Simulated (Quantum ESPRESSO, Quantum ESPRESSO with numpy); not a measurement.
## Carriers in Na3TeBr (invented, antiperovskite type)

Wanted: the gap, valleys, effective masses and constant-relaxation-time transport of Na3TeBr (invented, antiperovskite type).

Calculated with Quantum ESPRESSO 7.5; DFT PBE, scalar-relativistic, plane waves, GBRV ultrasoft pseudopotentials.

Most raw output is cut from this account.

## Step 1: The structure

Symmetry: Pm-3m, No. 221, cubic system. The conventional cell has a = 6.460 Å, b = 6.460 Å, c = 6.460 Å, α = 90.00°, β = 90.00°, γ = 90.00°. Nearest to Br lie 12 Na at 4.57 Å. Nearest to Te lie 6 Na at 3.23 Å. Na has 2 Te at 3.23 Å nearest. Farther neighbours and most contacts between anions are not listed.

## Step 2: A first look on a coarse mesh

A coarse mesh with broad smearing shows cheaply whether there is a gap and how far the cell is from rest. The later settings follow from it.

File probe.in:

```
 &control
    calculation='scf',
    prefix='x',
    outdir='./tmp',
    pseudo_dir='./pseudo',
    tprnfor=.true.,
    tstress=.true.,
    verbosity='high',
 /
 &system
    ibrav=0,
    nat=5,
    ntyp=3,
    ecutwfc=45.0,
    ecutrho=270.0,
    occupations='smearing',
    smearing='gaussian',
    degauss=0.01,
 /
 &electrons
    conv_thr=1.0d-07,
    mixing_beta=0.7,
    electron_maxstep=100,
 /
ATOMIC_SPECIES
 Br     79.9040  Br.upf
 Te    127.6000  Te.upf
 Na     22.9898  Na.upf
CELL_PARAMETERS angstrom
     6.460000000    0.000000000    0.000000000
     0.000000000    6.460000000    0.000000000
     0.000000000    0.000000000    6.460000000
ATOMIC_POSITIONS crystal
 Br     0.000000000   0.000000000   0.000000000
 Te     0.500000000   0.500000000   0.500000000
 Na     0.500000000   0.500000000   0.000000000
 Na     0.500000000   0.000000000   0.500000000
 Na     0.000000000   0.500000000   0.500000000
K_POINTS automatic
 4 4 4 0 0 0
```

Run with:

```console
$ OMP_NUM_THREADS=1 mpirun -n 4 pw.x -nk 4 -in probe.in > probe.out
```

Elapsed: 33 s, on 4 MPI ranks of Arm Neoverse N1, shared host; peak memory 0.24 GiB.

Numbers from this step:

| Item | Value |
| --- | --- |
| free energy | -4893.8725 eV |
| energy per atom | -978.7745 eV |
| volume per atom | 53.92 Å³ |
| pressure | -2.073 GPa |
| gap on the ground-state mesh | 2.027 eV |

The cell starts stretched (-2.1 GPa), and the mesh shows a gap of 2.03 eV.

## Step 3: Relaxing the structure

Band edges move by tens of meV for each per cent of volume, so cell and ions are relaxed before anything is read from the bands.

relax.in, as its differences from probe.in of step 2:

```diff
@@ -1,3 +1,3 @@
  &control
-    calculation='scf',
+    calculation='vc-relax',
     prefix='x',
@@ -7,3 +7,5 @@
     tstress=.true.,
-    verbosity='high',
+    forc_conv_thr=2.0d-05,
+    etot_conv_thr=1.0d-07,
+    nstep=40,
  /
@@ -15,10 +17,14 @@
     ecutrho=270.0,
-    occupations='smearing',
-    smearing='gaussian',
-    degauss=0.01,
+    occupations='fixed',
+    nbnd=22,
  /
  &electrons
-    conv_thr=1.0d-07,
+    conv_thr=1.0d-11,
     mixing_beta=0.7,
     electron_maxstep=100,
+ /
+ &ions
+ /
+ &cell
+    press_conv_thr=0.1,
  /
```

Run with:

```console
$ OMP_NUM_THREADS=1 mpirun -n 4 pw.x -nk 4 -in relax.in > relax.out
```

Run time: 7.1 min. Hardware: 4 MPI ranks; peak memory 0.26 GiB; 28 min of CPU time.

The steps of the relaxation:

```tsv
step	energy less that of the first step (eV)	largest force (eV/Å)	volume (Å³)
1	0.0000	0.0000	269.59
2	-0.0365	0.0000	266.75
3	-0.0898	0.0000	262.53
4	-0.1665	0.0000	256.28
5	-0.2729	0.0000	247.10
6	-0.4102	0.0000	233.74
7	-0.5532	0.0000	214.61
8	-0.5940	0.0000	193.71
9	-0.5988	0.0000	199.13
10	-0.5989	0.0000	198.54
11	-0.5989	0.0000	198.51
12	-0.5933	0.0000	198.51
```

```tsv
conventional cell, symmetrised	before	after	change
a (Å)	6.460	5.834	-9.7 %
b (Å)	6.460	5.834	-9.7 %
c (Å)	6.460	5.834	-9.7 %
volume (Å³/atom)	53.92	39.70	-26.4 %
```

The relaxed structure:

```cif
data_structure
_symmetry_space_group_name_H-M 'P 1'
_symmetry_Int_Tables_number 1
_cell_length_a 5.8335
_cell_length_b 5.8335
_cell_length_c 5.8335
_cell_angle_alpha 90.000
_cell_angle_beta 90.000
_cell_angle_gamma 90.000
_cell_volume 198.51
loop_
_atom_site_label
_atom_site_type_symbol
_atom_site_fract_x
_atom_site_fract_y
_atom_site_fract_z
_atom_site_occupancy
Br1 Br 0.00000 0.00000 0.00000 1
Te2 Te 0.50000 0.50000 0.50000 1
Na3 Na 0.50000 0.50000 0.00000 1
Na4 Na 0.50000 0.00000 0.50000 1
Na5 Na 0.00000 0.50000 0.50000 1
```

This step gave:

```yaml
free_energy: -4894.4659 eV
energy_per_atom: -978.8932 eV
volume_per_atom: 39.70 Å³
pressure: -0.02500 GPa
gap_on_the_ground_state_mesh: 2.408 eV
```

The cell shrank by 26.4 % in volume.

## Step 4: Ground state

The self-consistent density of the unstrained cell, on which its band runs build.

File scf.in:

```
 &control
    calculation='scf',
    prefix='x',
    outdir='./tmp',
    pseudo_dir='./pseudo',
    tprnfor=.true.,
    tstress=.true.,
 /
 &system
    ibrav=0,
    nat=5,
    ntyp=3,
    ecutwfc=45.0,
    ecutrho=270.0,
    occupations='fixed',
    nbnd=22,
 /
 &electrons
    conv_thr=1.0d-12,
    mixing_beta=0.7,
    electron_maxstep=100,
 /
ATOMIC_SPECIES
 Br     79.9040  Br.upf
 Te    127.6000  Te.upf
 Na     22.9898  Na.upf
CELL_PARAMETERS angstrom
     5.833507903    0.000000000    0.000000000
     0.000000000    5.833507903    0.000000000
     0.000000000    0.000000000    5.833507903
ATOMIC_POSITIONS crystal
 Br     0.000000000   0.000000000   0.000000000
 Te     0.500000000   0.500000000   0.500000000
 Na     0.500000000   0.500000000   0.000000000
 Na     0.500000000   0.000000000   0.500000000
 Na     0.000000000   0.500000000   0.500000000
K_POINTS automatic
 4 4 4 0 0 0
```

Run with:

```console
$ OMP_NUM_THREADS=1 mpirun -n 4 pw.x -nk 4 -in scf.in > scf.out
```

The job ended after 31 s (4 MPI ranks; peak memory 0.19 GiB; 2.1 min of CPU time).

At this level the gap is 2.41 eV on the k-mesh of the self-consistent run, which can miss the band edges.

## Step 5: Band mesh and path

A mesh of 8×8×8 points at fixed density shows where the extrema lie and feeds the interpolation.

nscf.in, as its differences from scf.in of step 4:

```diff
@@ -1,3 +1,4 @@
  &control
-    calculation='scf',
+  verbosity = 'high'
+    calculation='nscf',
     prefix='x',
@@ -5,6 +6,5 @@
     pseudo_dir='./pseudo',
-    tprnfor=.true.,
-    tstress=.true.,
  /
  &system
+  nbnd = 31
     ibrav=0,
@@ -15,5 +15,6 @@
     occupations='fixed',
-    nbnd=22,
  /
  &electrons
+  diago_full_acc = .true.
+  diago_thr_init = 1.0d-9
     conv_thr=1.0d-12,
@@ -37,2 +38,2 @@
 K_POINTS automatic
- 4 4 4 0 0 0
+ 8 8 8 0 0 0
```

Run with:

```console
$ OMP_NUM_THREADS=1 mpirun -n 4 pw.x -nk 4 -in nscf.in > nscf.out
```

Elapsed: 32 s, on 4 MPI ranks; peak memory 0.14 GiB; 2.2 min of CPU time.

Numbers from this step:

| Item | Value |
| --- | --- |
| gap on the band mesh | 2.408 eV |

## Step 6: Bands along a path

The levels are followed along a path through the zone.

A path through the symmetry points, for the eye.

bands.in, as its differences from nscf.in of step 5:

```diff
@@ -2,3 +2,3 @@
   verbosity = 'high'
-    calculation='nscf',
+    calculation='bands',
     prefix='x',
@@ -37,3 +37,12 @@
  Na     0.000000000   0.500000000   0.500000000
-K_POINTS automatic
- 8 8 8 0 0 0
+K_POINTS crystal
+ 50
+   0.000000000  0.000000000  0.000000000 1
+   0.000000000  0.062500000  0.000000000 1
+   0.000000000  0.125000000  0.000000000 1
+   0.000000000  0.187500000  0.000000000 1
+   0.000000000  0.250000000  0.000000000 1
+   0.000000000  0.312500000  0.000000000 1
+   0.000000000  0.375000000  0.000000000 1
+   0.000000000  0.437500000  0.000000000 1
+      [... 42 more points cut here ...]
```

Run with:

```console
$ OMP_NUM_THREADS=1 mpirun -n 4 pw.x -nk 4 -in bands.in > bands.out
```

Elapsed: 47 s, on 4 MPI ranks; peak memory 0.14 GiB; 3.1 min of CPU time.

Electronic bands along the path, in eV, zero at the Fermi or highest occupied level of the dense run; v1 is the highest filled band, c1 the lowest empty one:

```tsv
point	v4	v3	v2	v1	c1	c2	c3	c4
Γ	-0.73	0.00	0.00	0.00	2.41	4.47	4.47	7.06
halfway	-0.64	-0.40	-0.08	-0.08	3.09	4.73	4.89	6.50
X	-0.52	-0.52	-0.21	-0.21	4.08	4.67	5.30	5.90
halfway	-0.51	-0.29	-0.19	-0.17	4.25	4.25	5.68	5.78
M	-0.49	-0.16	-0.14	-0.14	3.87	4.27	5.74	5.74
halfway	-0.58	-0.46	-0.13	-0.08	3.51	4.79	5.31	5.87
Γ	-0.73	0.00	0.00	0.00	2.41	4.47	4.47	7.06
halfway	-0.86	-0.26	-0.21	-0.21	3.96	5.29	5.29	5.32
R	-0.70	-0.70	-0.70	-0.70	5.02	5.02	5.02	6.43
halfway	-0.61	-0.47	-0.26	-0.15	4.41	4.80	5.17	5.56
X	-0.52	-0.52	-0.21	-0.21	4.08	4.67	5.30	5.90
jump to R	-0.70	-0.70	-0.70	-0.70	5.02	5.02	5.02	6.43
halfway	-0.60	-0.46	-0.31	-0.31	4.35	5.11	5.25	5.25
M	-0.49	-0.16	-0.14	-0.14	3.87	4.27	5.74	5.74
```

The path shows a direct gap of 2.41 eV (valence top at Γ, conduction bottom at Γ).

## Step 7: Curvature at the band edges

The curvature is taken from levels at small steps around each extremum, in 13 directions and at two step lengths.

bands.in, as its differences from that of step 6:

```diff
@@ -38,11 +38,11 @@
 K_POINTS crystal
- 50
+ 106
    0.000000000  0.000000000  0.000000000 1
-   0.000000000  0.062500000  0.000000000 1
-   0.000000000  0.125000000  0.000000000 1
-   0.000000000  0.187500000  0.000000000 1
-   0.000000000  0.250000000  0.000000000 1
-   0.000000000  0.312500000  0.000000000 1
-   0.000000000  0.375000000  0.000000000 1
-   0.000000000  0.437500000  0.000000000 1
-      [... 42 more points cut here ...]
+   0.007427453  0.000000000  0.000000000 1
+   0.000000000  0.007427453  0.000000000 1
+   0.000000000  0.000000000  0.007427453 1
+   0.005252002  0.005252002  0.000000000 1
+   0.005252002 -0.005252002  0.000000000 1
+   0.005252002  0.000000000  0.005252002 1
+   0.005252002  0.000000000 -0.005252002 1
+      [... 98 more points cut here ...]
```

Run time: 2 min. Hardware: 4 MPI ranks; peak memory 0.14 GiB; 8.1 min of CPU time.

Numbers from this step:

* gap: 2.408 eV
* least direct gap at the extrema: 2.408 eV

Principal masses from central differences at 0.008 and 0.03 1/Å; none where several bands meet, where no mass tensor could be fitted or where the gap at the point is too small for a parabola; 0.04 and 0.08 1/Å away from Γ, extrapolated to zero step, since the plane-wave count jumps with k. Band extrema:

```tsv
band	point	k1	k2	k3	valleys in the zone	degeneracy	E - E_VBM (eV)	direct gap there (eV)	m1 (m_e)	m2 (m_e)	m3 (m_e)	DOS mass of one valley (m_e)	conductivity mass (m_e)	non-parabolicity (1/eV)
conduction	Γ	0	0	0	1	1	2.408	2.408	0.318	0.318	0.318	0.318	0.318	-
valence	Γ	0	0	0	1	3	0	2.408	-	-	-	-	-	-
```

Cartesian directions of the cell. Directional masses, by row:

```tsv
band	point	branch from the edge	offset from the edge (eV)	m along 100 (m_e)	m along 010 (m_e)	m along 001 (m_e)	m along 110 (m_e)	m along 101 (m_e)	m along 011 (m_e)	m along 111 (m_e)
conduction	Γ	1	0	0.318	0.318	0.318	0.318	0.318	0.318	0.318
valence	Γ	1	0	3.06	3.06	3.06	4.12	4.12	4.12	3.68
valence	Γ	2	0	3.06	3.06	3.06	3.06	3.06	3.06	3.68
valence	Γ	3	0	0.468	0.468	0.468	0.45	0.45	0.45	0.445
```

The band alignment (eV, zero at the valence-band maximum):

```tsv
	energy (eV)
conduction Γ	2.41
valence Γ	0.00
valence Γ	0.00
valence Γ	0.00
```

The refined gap is 2.408 eV, within a few meV of the value on the ground-state mesh. The valence top is threefold here, which spin–orbit coupling would split.

## Step 8: Boltzmann transport at constant relaxation time

The bands are interpolated by star functions and summed on a fine mesh. With rigid bands and one relaxation time τ, the Seebeck coefficient is free of τ and the conductivities scale with it.

This step: DFT PBE, scalar-relativistic, plane waves, GBRV ultrasoft pseudopotentials (Quantum ESPRESSO with numpy post-processing).

Numbers from this step:

| Quantity | Value |
| --- | --- |
| hole density-of-states mass at 300 K | 6.71 m_e, all valleys |
| electron density-of-states mass at 300 K | 0.334 m_e, all valleys; rough where light |
| gap used | 2.408 eV |

Rigid bands, constant relaxation time; rows that the mesh does not resolve are left out; x, y and z agree. Transport, by row, the first 40 of 46 rows:

```tsv
T (K)	doping (cm^-3, + holes)	mu - E_VBM (eV)	S x (uV/K)	sigma/tau x (1/(Ω m s))	kappa_e/tau x (W/(m K s))	S² sigma/tau x (W/(m K² s))	R_H, B along z (cm³/C)	Lorenz number (1e-8 V²/K²)	conductivity mass (m_e)	minority/majority carriers	mean S with tau ~ 1/DOS (uV/K)
300	-1.00e21	3.253	-11.3	4.87e19	3.58e14	6.27e9	-0.00623	2.45	0.579	1.00e-55	2.6
300	-3.00e20	2.843	-23.5	1.99e19	1.44e14	1.10e10	-0.0208	2.41	0.424	2.50e-48	-9.9
300	-1.00e20	2.628	-47.4	7.53e18	5.24e13	1.69e10	-0.0622	2.32	0.374	3.10e-44	-27.6
300	-3.00e19	2.505	-98	2.39e18	1.55e13	2.29e10	-0.208	2.16	0.354	1.20e-41	-69.9
300	-3.00e18	2.401	-260.7	2.46e17	1.41e12	1.67e10	-2.08	1.9	0.343	6.80e-39	-220.5
300	-1.00e18	2.369	-352	8.25e16	4.63e11	1.02e10	-6.24	1.87	0.342	7.10e-38	-310.2
300	-1.00e17	2.308	-548.9	8.26e15	4.60e10	2.49e9	-62.4	1.85	0.341	7.50e-36	-506.3
300	1.00e17	0.2167	953.6	7.75e14	4.72e9	7.05e8	95.8	2.03	3.64	7.60e-36	870.9
300	1.00e18	0.1571	755.3	7.75e15	4.72e10	4.42e9	9.58	2.03	3.64	7.60e-38	672.5
300	3.00e18	0.1287	660.6	2.32e16	1.41e11	1.01e10	3.19	2.03	3.64	8.40e-39	577.9
300	1.00e19	0.0975	557.1	7.75e16	4.71e11	2.40e10	0.957	2.03	3.64	7.50e-40	474.4
300	3.00e19	0.0687	463.1	2.32e17	1.41e12	4.98e10	0.319	2.03	3.64	8.20e-41	380.5
300	1.00e20	0.0364	361.6	7.69e17	4.69e12	1.01e11	0.0949	2.03	3.66	7.10e-42	279.2
300	3.00e20	0.0048	272.8	2.28e18	1.39e13	1.69e11	0.031	2.03	3.72	7.00e-43	191.1
300	1.00e21	-0.0361	186.3	7.28e18	4.37e13	2.53e11	0.00852	2	3.87	4.30e-44	107.3
600	-1.00e21	3.247	-23.1	4.85e19	7.05e14	2.60e10	-0.00624	2.42	0.581	8.80e-28	2.8
600	-3.00e20	2.837	-47.2	1.97e19	2.73e14	4.38e10	-0.0209	2.31	0.43	8.20e-24	-20.6
600	-1.00e20	2.618	-90.9	7.38e18	9.52e13	6.09e10	-0.0625	2.15	0.382	1.70e-21	-56.3
600	-3.00e19	2.482	-165.9	2.33e18	2.75e13	6.40e10	-0.208	1.97	0.363	7.80e-20	-125.1
600	-1.00e19	2.402	-250	7.88e17	8.92e12	4.93e10	-0.625	1.89	0.358	1.10e-18	-205.9
600	-3.00e18	2.331	-349.7	2.38e17	2.64e12	2.91e10	-2.08	1.85	0.355	1.50e-17	-304.1
600	-1.00e18	2.272	-443.2	7.94e16	8.78e11	1.56e10	-6.25	1.84	0.355	1.40e-16	-397.1
600	-1.00e17	2.152	-641	7.95e15	8.76e10	3.27e9	-62.5	1.84	0.354	1.40e-14	-594.7
600	1.00e17	0.5025	1049	6.22e14	5.08e9	6.85e8	74.7	1.36	4.53	1.40e-14	992.9
600	1.00e18	0.3834	850.9	6.22e15	5.08e10	4.50e9	7.47	1.36	4.53	1.40e-16	794.5
600	3.00e18	0.3266	756.2	1.87e16	1.52e11	1.07e10	2.49	1.36	4.53	1.60e-17	699.8
600	1.00e19	0.2643	652.5	6.22e16	5.08e11	2.65e10	0.746	1.36	4.53	1.40e-18	596.2
600	3.00e19	0.2073	557.9	1.86e17	1.52e12	5.80e10	0.248	1.36	4.54	1.60e-19	501.8
600	1.00e20	0.1445	454.5	6.20e17	5.05e12	1.28e11	0.0741	1.36	4.55	1.40e-20	399.2
600	3.00e20	0.0861	360.9	1.84e18	1.50e13	2.40e11	0.0243	1.36	4.58	1.50e-21	307.6
600	1.00e21	0.0185	260.1	6.00e18	4.86e13	4.06e11	0.00691	1.35	4.7	1.20e-22	214.2
900	-3.00e20	2.826	-69.7	1.93e19	3.82e14	9.37e10	-0.021	2.2	0.439	1.70e-15	-32.6
900	-1.00e20	2.599	-127.2	7.18e18	1.31e14	1.16e11	-0.0628	2.02	0.393	9.30e-14	-84.1
900	-3.00e19	2.445	-212.8	2.25e18	3.82e13	1.02e11	-0.209	1.89	0.376	2.30e-12	-165.6
900	-1.00e19	2.341	-301.4	7.61e17	1.26e13	6.91e10	-0.627	1.84	0.37	2.60e-11	-252.6
900	-3.00e18	2.241	-402.9	2.29e17	3.75e12	3.72e10	-2.09	1.82	0.369	3.10e-10	-353.4
900	-1.00e18	2.154	-496.9	7.66e16	1.25e12	1.89e10	-6.27	1.81	0.368	2.90e-9	-447.2
900	-1.00e17	1.974	-695	7.66e15	1.25e11	3.70e9	-62.7	1.81	0.368	2.90e-7	-645.2
900	1.00e17	0.8077	1085	5.30e14	5.04e9	6.23e8	61	1.06	5.32	2.90e-7	1063
900	1.00e18	0.6291	886.3	5.30e15	5.02e10	4.16e9	6.1	1.05	5.32	2.90e-9	866.1
```

Mean of the diagonal. Table of Seebeck coefficient by p-type doping:

```tsv
p-type doping (cm^-3)	300 K (μV/K)	600 K (μV/K)	900 K (μV/K)
1.0e17	954	1049	1085
1.0e18	755	851	886
3.0e18	661	756	792
1.0e19	557	652	688
3.0e19	463	558	593
1.0e20	362	454	490
3.0e20	273	361	395
1.0e21	186	260	292
```

The density of states has structure finer than the step of the table below, so its rows give means over 0.2 eV, whole bins alone (the curve runs from -1.5 to 3.9 eV). Peaks (eV: height): -0.98: 13.8, -0.62: 13.7, -0.14: 25.2.

Density of states against energy, zero at the valence-band maximum; means over each step:

energy (eV), density of states (states/eV/cell) and a bar:
```
     -1.4        0.0 
     -1.2        2.2 ####
     -1.0       11.2 ###################
     -0.8        6.6 ###########
     -0.6       11.0 ###################
     -0.4        8.7 ###############
     -0.2       17.3 ##############################
      0.0        3.0 #####
      0.2        0.0 
      0.4        0.0 
      0.6        0.0 
      0.8        0.0 
      1.0        0.0 
      1.2        0.0 
      1.4        0.0 
      1.6        0.0 
      1.8        0.0 
      2.0        0.0 
      2.2        0.0 
      2.4        0.0 
      2.6        0.1 
      2.8        0.2 
      3.0        0.3 #
      3.2        0.4 #
      3.4        0.6 #
      3.6        0.8 #
      3.8        1.1 ##
```

Settings: bands on 8×8×8 points, 274 star functions (5 a point), sums on 55×55×55; no shift of the gap.

The thermal density-of-states mass of electrons, 0.33 mₑ, agrees with 0.32 mₑ from the curvature and the valley count.

## Step 9: Outcome

```yaml
gap: 2.408 eV, direct
valence_band_maximum: Γ
conduction_band_minimum: Γ
electron_masses_m: 0.318, 0.318, 0.318
hole_masses_along_100_from_the_top_branch_down_m: 3.06, 3.06, 0.468
hole_masses_along_111_from_the_top_branch_down_m: 3.68, 3.68, 0.445
seebeck_coefficient_at_300_k_p_type_1e19_cm_minus3_x_y_z: 557, 557, 557 µV/K
```

**Reading.** Na3TeBr (invented, antiperovskite type) has a direct gap of 2.41 eV at this level, from Γ to Γ, with conductivity masses of 0.32 mₑ (from the curvature) for electrons and 3.6 mₑ (thermal average) for holes. The conduction valley is nearly isotropic. The valence top is 3-fold degenerate, so holes have several branches whose masses depend on direction. Spin–orbit coupling, left out here, would split a branch off, which lowers the hole density of states and the p-type Seebeck coefficient. At 1e20 cm⁻³ and 300 K the power factor over τ is larger for holes, by a factor of 6.0; equal relaxation times are assumed, which favours heavy bands. Between 1e17 and 1e18 cm⁻³ the Seebeck coefficient of holes falls by 198 µV/K, the (k/e) ln 10 = 198 µV/K a decade of a non-degenerate gas. Semilocal functionals usually give gaps that are too small, and light masses that are too light along with them. Spin–orbit coupling is left out, which can shift and split bands of the heavier elements. The structure was built on a prototype and is not known to exist; its stability against other structures was not tested. A zone-centre mode is imaginary: this structure is unstable and would distort.

[Launcher and loader lines and one remark on files are left out of these logs.]

[Logs are printed without paths, hosts, clocks, repeated set-up lines and the standing remarks that a program may print on its own settings, such as how far it seeks lower states.]

[Hosts, paths, dates, database ids (printed as entryN), source tags and the programs' standing remarks are cut or masked in the printed files.]
